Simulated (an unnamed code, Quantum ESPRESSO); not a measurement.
# Charging Ba(110), 4 layers, one monolayer of F on longbridge sites, part 3 of 6

Wanted: the capacitance of Ba(110), 4 layers, one monolayer of F on longbridge sites by the effective screening medium.

Quantum ESPRESSO 7.5; plane-wave DFT, PBE, GBRV ultrasoft pseudopotentials; geometry by the unnamed code with PAW datasets.

So far. Step 2 (Relaxation with the unnamed code): The relaxation lowers the energy by 30 meV an atom. Held were the atoms numbered 1 and 2; the forces quoted are those on the free ones.

## Step 5: Self-consistent run

Contents of q2.in:

```
&control
  prefix = 'q2'
  outdir = './out'
  pseudo_dir = './pseudo'
  calculation = 'scf'
  tprnfor = .true.
/
&system
  ibrav = 0
  nat = 5
  ntyp = 2
  ecutwfc = 40
  ecutrho = 200
  occupations = 'smearing'
  smearing = 'mv'
  degauss = 0.02
  assume_isolated = 'esm'
  esm_bc = 'bc3'
  tot_charge = 0.0
/
&electrons
  conv_thr = 1e-08
  mixing_beta = 0.4
  electron_maxstep = 120
  mixing_mode = 'local-TF'
  startingpot = 'file'
/
ATOMIC_SPECIES
  Ba  137.3270  ba_pbe_v1.uspp.F.UPF
  F   18.9984  f_pbe_v1.4.uspp.F.UPF
CELL_PARAMETERS angstrom
  3.54967604160000 -2.51000000000000 0.00000000000000
  3.54967604160000 2.51000000000000 0.00000000000000
  0.00000000000000 0.00000000000000 28.64902812470000
ATOMIC_POSITIONS crystal
  Ba  0.000000000000 0.000000000000 -0.150743771806
  Ba  0.500000000000 0.500000000000 -0.026841626606
  Ba  0.000000000000 0.000000000000 0.099302971563
  Ba  0.500000000000 0.500000000000 0.231859897482
  F   0.000000000000 0.000000000000 0.253783916384
K_POINTS automatic
  8 8 1 0 0 0
```

Started as:

```sh
> cp -r out/q1.save out/q2.save
> OMP_NUM_THREADS=1 mpirun -n 4 pw.x -nk 4 -in q2.in > q2.out
```

The program printed:

```text
[banner, memory and clock lines left out]
Program PWSCF v.7.5 starts
[...]
Message from routine setup:
[...]
number of electrons       =        47.00
     number of Kohn-Sham states=           29
     kinetic-energy cutoff     =      40.0000  Ry
     charge density cutoff     =     200.0000  Ry
[...]
number of k points=    21  Marzari-Vanderbilt smearing, width (Ry)=  0.0200
[...]
Dense  grid:   164729 G-vectors     FFT dimensions: (  40,  40, 243)
[...]
The initial density is read from file :
[...]
negative rho (up, down):  3.520E-01 0.000E+00
     Starting wfcs are   56 randomized atomic wfcs
[...]
negative rho (up, down):  3.534E-01 0.000E+00
[...]
estimated scf accuracy    <       2.39484973 Ry
[...]
negative rho (up, down):  3.533E-01 0.000E+00
[...]
estimated scf accuracy    <       0.32324399 Ry
[...]
negative rho (up, down):  3.526E-01 0.000E+00
[...]
estimated scf accuracy    <       0.05663496 Ry
[...]
negative rho (up, down):  3.530E-01 0.000E+00
[...]
estimated scf accuracy    <       0.04322985 Ry
[...]
negative rho (up, down):  3.522E-01 0.000E+00
[...]
estimated scf accuracy    <       0.01193202 Ry
[...]
negative rho (up, down):  3.521E-01 0.000E+00
[...]
estimated scf accuracy    <       0.01554461 Ry
[...]
negative rho (up, down):  3.522E-01 0.000E+00
[...]
estimated scf accuracy    <       0.00860443 Ry
[...]
negative rho (up, down):  3.523E-01 0.000E+00
[...]
estimated scf accuracy    <       0.01312359 Ry
[...]
negative rho (up, down):  3.523E-01 0.000E+00
[...]
estimated scf accuracy    <       0.00536604 Ry
[...]
negative rho (up, down):  3.523E-01 0.000E+00
[...]
estimated scf accuracy    <       0.00066285 Ry
[...]
negative rho (up, down):  3.523E-01 0.000E+00
[...]
estimated scf accuracy    <       0.00202612 Ry
[...]
negative rho (up, down):  3.523E-01 0.000E+00
[...]
estimated scf accuracy    <       0.00185222 Ry
[...]
negative rho (up, down):  3.523E-01 0.000E+00
[...]
estimated scf accuracy    <       0.00206596 Ry
[...]
negative rho (up, down):  3.521E-01 0.000E+00
[...]
estimated scf accuracy    <       0.00220299 Ry
[...]
negative rho (up, down):  3.522E-01 0.000E+00
[...]
estimated scf accuracy    <       0.00059769 Ry
[...]
negative rho (up, down):  3.522E-01 0.000E+00
[...]
estimated scf accuracy    <       0.00034839 Ry
[...]
negative rho (up, down):  3.522E-01 0.000E+00
[...]
estimated scf accuracy    <       0.00012419 Ry
[...]
negative rho (up, down):  3.523E-01 0.000E+00
[...]
estimated scf accuracy    <       0.00013745 Ry
[...]
negative rho (up, down):  3.522E-01 0.000E+00
[...]
estimated scf accuracy    <       0.00036533 Ry
[...]
negative rho (up, down):  3.522E-01 0.000E+00
[...]
estimated scf accuracy    <       0.00024491 Ry
[...]
negative rho (up, down):  3.522E-01 0.000E+00
[...]
estimated scf accuracy    <       0.00017438 Ry
[...]
negative rho (up, down):  3.522E-01 0.000E+00
[...]
estimated scf accuracy    <       0.00004887 Ry
[...]
negative rho (up, down):  3.522E-01 0.000E+00
[...]
estimated scf accuracy    <       0.00000749 Ry
[...]
negative rho (up, down):  3.522E-01 0.000E+00
[...]
estimated scf accuracy    <       0.00001310 Ry
[...]
negative rho (up, down):  3.522E-01 0.000E+00
[...]
estimated scf accuracy    <       0.00001246 Ry
[...]
negative rho (up, down):  3.522E-01 0.000E+00
[...]
estimated scf accuracy    <       0.00001295 Ry
[...]
negative rho (up, down):  3.522E-01 0.000E+00
[...]
estimated scf accuracy    <       0.00001246 Ry
[...]
negative rho (up, down):  3.522E-01 0.000E+00
[...]
estimated scf accuracy    <       0.00001015 Ry
[...]
negative rho (up, down):  3.522E-01 0.000E+00
[...]
estimated scf accuracy    <       0.00000827 Ry
[...]
negative rho (up, down):  3.522E-01 0.000E+00
[...]
estimated scf accuracy    <       0.00000759 Ry
[...]
negative rho (up, down):  3.522E-01 0.000E+00
[...]
estimated scf accuracy    <       0.00000778 Ry
[...]
negative rho (up, down):  3.522E-01 0.000E+00
[...]
estimated scf accuracy    <       0.00000306 Ry
[...]
negative rho (up, down):  3.522E-01 0.000E+00
[...]
estimated scf accuracy    <       0.00000162 Ry
[...]
negative rho (up, down):  3.522E-01 0.000E+00
[...]
estimated scf accuracy    <       0.00000177 Ry
[...]
negative rho (up, down):  3.522E-01 0.000E+00
[...]
estimated scf accuracy    <       0.00000108 Ry
[...]
negative rho (up, down):  3.522E-01 0.000E+00
[...]
estimated scf accuracy    <       0.00000216 Ry
[...]
negative rho (up, down):  3.522E-01 0.000E+00
[...]
estimated scf accuracy    <       0.00000113 Ry
[...]
negative rho (up, down):  3.522E-01 0.000E+00
[...]
estimated scf accuracy    <       0.00000039 Ry
[...]
negative rho (up, down):  3.522E-01 0.000E+00
[...]
estimated scf accuracy    <       0.00000006 Ry
[...]
negative rho (up, down):  3.522E-01 0.000E+00
[...]
estimated scf accuracy    <       0.00000009 Ry
[...]
negative rho (up, down):  3.522E-01 0.000E+00
[...]
estimated scf accuracy    <       0.00000007 Ry
[...]
negative rho (up, down):  3.522E-01 0.000E+00
[...]
estimated scf accuracy    <       0.00000004 Ry
[...]
negative rho (up, down):  3.522E-01 0.000E+00
[...]
the Fermi energy is    -2.0549 ev
!    total energy              =    -329.91173452 Ry
     estimated scf accuracy    <          9.8E-09 Ry
     smearing contrib. (-TS)   =      -0.00015547 Ry
     internal energy E=F+TS    =    -329.91157905 Ry
[...]
one-electron contribution =  -16224.57399577 Ry
     hartree contribution      =    8111.42008863 Ry
     xc contribution           =    -119.78911076 Ry
     ewald contribution        =    7903.03143886 Ry
     convergence has been achieved in  43 iterations
     negative rho (up, down):  3.522E-01 0.000E+00
[...]
Total force =     0.003411     Total SCF correction =     0.000200
[...]
```

This step gave:

* Fermi energy: -2.055 eV
* vacuum line at the lower end of the cell, over the Fermi level: 2.395 eV
* slope of the potential above: 2.17e-4 eV/Å
* vacuum line at the upper end of the cell, over the Fermi level: 2.055 eV

The run needed 43 iterations to bring the estimated error under 1e-08 Ry.

The electrode's potential over the Fermi level goes from 0.763 to 2.055 eV, the far face's from 2.400 to 2.395 eV.

## Step 6: SCF with pw.x: charge 0.0267 e

q3.in is the input of step 5 with these lines changed:

```diff
@@ -1,3 +1,3 @@
 &control
-  prefix = 'q2'
+  prefix = 'q3'
   outdir = './out'
@@ -18,3 +18,3 @@
   esm_bc = 'bc3'
-  tot_charge = 0.0
+  tot_charge = 0.0267
 /
```

Started as:

```sh
> cp -r out/q2.save out/q3.save
> OMP_NUM_THREADS=1 mpirun -n 4 pw.x -nk 4 -in q3.in > q3.out
```

The program printed:

```text
[banner, memory and clock lines left out]
Program PWSCF v.7.5 starts
[...]
Message from routine setup:
[...]
number of electrons       =        46.97
     number of Kohn-Sham states=           28
     kinetic-energy cutoff     =      40.0000  Ry
     charge density cutoff     =     200.0000  Ry
[...]
number of k points=    21  Marzari-Vanderbilt smearing, width (Ry)=  0.0200
[...]
Dense  grid:   164729 G-vectors     FFT dimensions: (  40,  40, 243)
[...]
The initial density is read from file :
[...]
negative rho (up, down):  3.520E-01 0.000E+00
     Starting wfcs are   56 randomized atomic wfcs
[...]
negative rho (up, down):  3.534E-01 0.000E+00
[...]
estimated scf accuracy    <       2.35997217 Ry
[...]
negative rho (up, down):  3.535E-01 0.000E+00
[...]
estimated scf accuracy    <       0.35246410 Ry
[...]
negative rho (up, down):  3.527E-01 0.000E+00
[...]
estimated scf accuracy    <       0.05841367 Ry
[...]
negative rho (up, down):  3.530E-01 0.000E+00
[...]
estimated scf accuracy    <       0.03728956 Ry
[...]
negative rho (up, down):  3.521E-01 0.000E+00
[...]
estimated scf accuracy    <       0.02676273 Ry
[...]
negative rho (up, down):  3.521E-01 0.000E+00
[...]
estimated scf accuracy    <       0.01371254 Ry
[...]
negative rho (up, down):  3.521E-01 0.000E+00
[...]
estimated scf accuracy    <       0.00875517 Ry
[...]
negative rho (up, down):  3.521E-01 0.000E+00
[...]
estimated scf accuracy    <       0.00763051 Ry
[...]
negative rho (up, down):  3.522E-01 0.000E+00
[...]
estimated scf accuracy    <       0.00277765 Ry
[...]
negative rho (up, down):  3.523E-01 0.000E+00
[...]
estimated scf accuracy    <       0.00459243 Ry
[...]
negative rho (up, down):  3.523E-01 0.000E+00
[...]
estimated scf accuracy    <       0.00979015 Ry
[...]
negative rho (up, down):  3.525E-01 0.000E+00
[...]
estimated scf accuracy    <       0.00834725 Ry
[...]
negative rho (up, down):  3.525E-01 0.000E+00
[...]
estimated scf accuracy    <       0.00083306 Ry
[...]
negative rho (up, down):  3.525E-01 0.000E+00
[...]
estimated scf accuracy    <       0.00052800 Ry
[...]
negative rho (up, down):  3.525E-01 0.000E+00
[...]
estimated scf accuracy    <       0.00103275 Ry
[...]
negative rho (up, down):  3.522E-01 0.000E+00
[...]
estimated scf accuracy    <       0.00084325 Ry
[...]
negative rho (up, down):  3.522E-01 0.000E+00
[...]
estimated scf accuracy    <       0.00007211 Ry
[...]
negative rho (up, down):  3.522E-01 0.000E+00
[...]
estimated scf accuracy    <       0.00002802 Ry
[...]
negative rho (up, down):  3.522E-01 0.000E+00
[...]
estimated scf accuracy    <       0.00002191 Ry
[...]
negative rho (up, down):  3.521E-01 0.000E+00
[...]
estimated scf accuracy    <       0.00002363 Ry
[...]
negative rho (up, down):  3.521E-01 0.000E+00
[...]
estimated scf accuracy    <       0.00001472 Ry
[...]
negative rho (up, down):  3.521E-01 0.000E+00
[...]
estimated scf accuracy    <       0.00002314 Ry
[...]
negative rho (up, down):  3.522E-01 0.000E+00
[...]
estimated scf accuracy    <       0.00001918 Ry
[...]
negative rho (up, down):  3.522E-01 0.000E+00
[...]
estimated scf accuracy    <       0.00001535 Ry
[...]
negative rho (up, down):  3.522E-01 0.000E+00
[...]
estimated scf accuracy    <       0.00001116 Ry
[...]
negative rho (up, down):  3.521E-01 0.000E+00
[...]
estimated scf accuracy    <       0.00000963 Ry
[...]
negative rho (up, down):  3.522E-01 0.000E+00
[...]
estimated scf accuracy    <       0.00000931 Ry
[...]
negative rho (up, down):  3.522E-01 0.000E+00
[...]
estimated scf accuracy    <       0.00000624 Ry
[...]
negative rho (up, down):  3.522E-01 0.000E+00
[...]
estimated scf accuracy    <       0.00000091 Ry
[...]
negative rho (up, down):  3.522E-01 0.000E+00
[...]
estimated scf accuracy    <       0.00000028 Ry
[...]
negative rho (up, down):  3.522E-01 0.000E+00
[...]
estimated scf accuracy    <       0.00000024 Ry
[...]
negative rho (up, down):  3.523E-01 0.000E+00
[...]
estimated scf accuracy    <       0.00000013 Ry
[...]
negative rho (up, down):  3.523E-01 0.000E+00
[...]
estimated scf accuracy    <       0.00000079 Ry
[...]
negative rho (up, down):  3.523E-01 0.000E+00
[...]
estimated scf accuracy    <       0.00000014 Ry
[...]
negative rho (up, down):  3.523E-01 0.000E+00
[...]
estimated scf accuracy    <       0.00000008 Ry
[...]
negative rho (up, down):  3.523E-01 0.000E+00
[...]
estimated scf accuracy    <       0.00000008 Ry
[...]
negative rho (up, down):  3.523E-01 0.000E+00
[...]
estimated scf accuracy    <       0.00000004 Ry
[...]
negative rho (up, down):  3.523E-01 0.000E+00
[...]
estimated scf accuracy    <       0.00000002 Ry
[...]
negative rho (up, down):  3.523E-01 0.000E+00
[...]
the Fermi energy is    -3.5327 ev
!    total energy              =    -329.90596578 Ry
     estimated scf accuracy    <          4.3E-09 Ry
     smearing contrib. (-TS)   =      -0.00019562 Ry
     internal energy E=F+TS    =    -329.90577016 Ry
[...]
one-electron contribution =  -16219.48195451 Ry
     hartree contribution      =    8106.32712178 Ry
     xc contribution           =    -119.78237628 Ry
     ewald contribution        =    7903.03143886 Ry
     convergence has been achieved in  39 iterations
     negative rho (up, down):  3.523E-01 0.000E+00
[...]
Total force =     0.002916     Total SCF correction =     0.000252
[...]
```

This step gave:

```
Fermi energy                                                   : -3.533 eV
vacuum line at the lower end of the cell, over the Fermi level : 2.394 eV
slope of the potential above                                   : 0.2698 eV/Å
vacuum line at the upper end of the cell, over the Fermi level : 3.532 eV
```

The electrode's potential over the Fermi level goes from 2.055 to 3.532 eV, the far face's from 2.395 to 2.394 eV.

## Step 7: Self-consistent run: charge 0.0535 e

q4.in is the input of step 6 with these lines changed:

```diff
@@ -1,3 +1,3 @@
 &control
-  prefix = 'q3'
+  prefix = 'q4'
   outdir = './out'
@@ -18,3 +18,3 @@
   esm_bc = 'bc3'
-  tot_charge = 0.0267
+  tot_charge = 0.0535
 /
```

Started as:

```sh
> cp -r out/q3.save out/q4.save
> OMP_NUM_THREADS=1 mpirun -n 4 pw.x -nk 4 -in q4.in > q4.out
```

The program printed:

```text
[banner, memory and clock lines left out]
Program PWSCF v.7.5 starts
[...]
Message from routine setup:
[...]
number of electrons       =        46.95
     number of Kohn-Sham states=           28
     kinetic-energy cutoff     =      40.0000  Ry
     charge density cutoff     =     200.0000  Ry
[...]
number of k points=    21  Marzari-Vanderbilt smearing, width (Ry)=  0.0200
[...]
Dense  grid:   164729 G-vectors     FFT dimensions: (  40,  40, 243)
[...]
The initial density is read from file :
[...]
negative rho (up, down):  3.521E-01 0.000E+00
     Starting wfcs are   56 randomized atomic wfcs
[...]
negative rho (up, down):  3.535E-01 0.000E+00
[...]
estimated scf accuracy    <       2.32671003 Ry
[...]
negative rho (up, down):  3.537E-01 0.000E+00
[...]
estimated scf accuracy    <       0.35980572 Ry
[...]
negative rho (up, down):  3.529E-01 0.000E+00
[...]
estimated scf accuracy    <       0.05285755 Ry
[...]
negative rho (up, down):  3.530E-01 0.000E+00
[...]
estimated scf accuracy    <       0.03210554 Ry
[...]
negative rho (up, down):  3.522E-01 0.000E+00
[...]
estimated scf accuracy    <       0.02233529 Ry
[...]
negative rho (up, down):  3.522E-01 0.000E+00
[...]
estimated scf accuracy    <       0.01213645 Ry
[...]
negative rho (up, down):  3.522E-01 0.000E+00
[...]
estimated scf accuracy    <       0.00500057 Ry
[...]
negative rho (up, down):  3.523E-01 0.000E+00
[...]
estimated scf accuracy    <       0.00438773 Ry
[...]
negative rho (up, down):  3.525E-01 0.000E+00
[...]
estimated scf accuracy    <       0.00433948 Ry
[...]
negative rho (up, down):  3.526E-01 0.000E+00
[...]
estimated scf accuracy    <       0.00414576 Ry
[...]
negative rho (up, down):  3.526E-01 0.000E+00
[...]
estimated scf accuracy    <       0.00498434 Ry
[...]
negative rho (up, down):  3.524E-01 0.000E+00
[...]
estimated scf accuracy    <       0.00326038 Ry
[...]
negative rho (up, down):  3.524E-01 0.000E+00
[...]
estimated scf accuracy    <       0.00072228 Ry
[...]
negative rho (up, down):  3.524E-01 0.000E+00
[...]
estimated scf accuracy    <       0.00077931 Ry
[...]
negative rho (up, down):  3.524E-01 0.000E+00
[...]
estimated scf accuracy    <       0.00084830 Ry
[...]
negative rho (up, down):  3.523E-01 0.000E+00
[...]
estimated scf accuracy    <       0.00098015 Ry
[...]
negative rho (up, down):  3.523E-01 0.000E+00
[...]
estimated scf accuracy    <       0.00019611 Ry
[...]
negative rho (up, down):  3.523E-01 0.000E+00
[...]
estimated scf accuracy    <       0.00015836 Ry
[...]
negative rho (up, down):  3.523E-01 0.000E+00
[...]
estimated scf accuracy    <       0.00007807 Ry
[...]
negative rho (up, down):  3.523E-01 0.000E+00
[...]
estimated scf accuracy    <       0.00006982 Ry
[...]
negative rho (up, down):  3.523E-01 0.000E+00
[...]
estimated scf accuracy    <       0.00006872 Ry
[...]
negative rho (up, down):  3.522E-01 0.000E+00
[...]
estimated scf accuracy    <       0.00006862 Ry
[...]
negative rho (up, down):  3.522E-01 0.000E+00
[...]
estimated scf accuracy    <       0.00019167 Ry
[...]
negative rho (up, down):  3.522E-01 0.000E+00
[...]
estimated scf accuracy    <       0.00009259 Ry
[...]
negative rho (up, down):  3.522E-01 0.000E+00
[...]
estimated scf accuracy    <       0.00008093 Ry
[...]
negative rho (up, down):  3.522E-01 0.000E+00
[...]
estimated scf accuracy    <       0.00007396 Ry
[...]
negative rho (up, down):  3.522E-01 0.000E+00
[...]
estimated scf accuracy    <       0.00007305 Ry
[...]
negative rho (up, down):  3.522E-01 0.000E+00
[...]
estimated scf accuracy    <       0.00009727 Ry
[...]
negative rho (up, down):  3.521E-01 0.000E+00
[...]
estimated scf accuracy    <       0.00002675 Ry
[...]
negative rho (up, down):  3.522E-01 0.000E+00
[...]
estimated scf accuracy    <       0.00000534 Ry
[...]
negative rho (up, down):  3.522E-01 0.000E+00
[...]
estimated scf accuracy    <       0.00000348 Ry
[...]
negative rho (up, down):  3.522E-01 0.000E+00
[...]
estimated scf accuracy    <       0.00000102 Ry
[...]
negative rho (up, down):  3.522E-01 0.000E+00
[...]
estimated scf accuracy    <       0.00000606 Ry
[...]
negative rho (up, down):  3.522E-01 0.000E+00
[...]
estimated scf accuracy    <       0.00000201 Ry
[...]
negative rho (up, down):  3.522E-01 0.000E+00
[...]
estimated scf accuracy    <       0.00000050 Ry
[...]
negative rho (up, down):  3.523E-01 0.000E+00
[...]
estimated scf accuracy    <       0.00000013 Ry
[...]
negative rho (up, down):  3.523E-01 0.000E+00
[...]
estimated scf accuracy    <       0.00000023 Ry
[...]
negative rho (up, down):  3.523E-01 0.000E+00
[...]
estimated scf accuracy    <       0.00000037 Ry
[...]
negative rho (up, down):  3.523E-01 0.000E+00
[...]
estimated scf accuracy    <       0.00000020 Ry
[...]
negative rho (up, down):  3.523E-01 0.000E+00
[...]
estimated scf accuracy    <       0.00000003 Ry
[...]
negative rho (up, down):  3.523E-01 0.000E+00
[...]
estimated scf accuracy    <       0.00000001 Ry
[...]
negative rho (up, down):  3.523E-01 0.000E+00
[...]
the Fermi energy is    -5.1243 ev
!    total energy              =    -329.89739588 Ry
     estimated scf accuracy    <          5.4E-09 Ry
     smearing contrib. (-TS)   =      -0.00024665 Ry
     internal energy E=F+TS    =    -329.89714922 Ry
[...]
one-electron contribution =  -16214.01219240 Ry
     hartree contribution      =    8100.85804383 Ry
     xc contribution           =    -119.77443951 Ry
     ewald contribution        =    7903.03143886 Ry
     convergence has been achieved in  42 iterations
     negative rho (up, down):  3.523E-01 0.000E+00
[...]
Total force =     0.003869     Total SCF correction =     0.000219
[...]
```

This step gave:

- Fermi energy: -5.124 eV
- slope of the potential above: 0.5406 eV/Å
- vacuum line at the upper end of the cell, over the Fermi level: 5.123 eV

The electrode's potential over the Fermi level goes from 3.532 to 5.123 eV, the far face's from 2.394 to 2.394 eV.

(Continued in part 4 of 6.)

[Logs are printed without paths, hosts, clocks, repeated set-up lines and the standing remarks that a program may print on its own settings, such as how far it seeks lower states.]

[Hosts, paths, dates, database ids (printed as entryN), source tags and the programs' standing remarks are cut or masked in the printed files.]

[Maps of the electrostatic potential energy from the unnamed code leave out the sawtooth potential of an applied field or a dipole correction, so their vacuum need not be flat; planar profiles and work functions include it.]
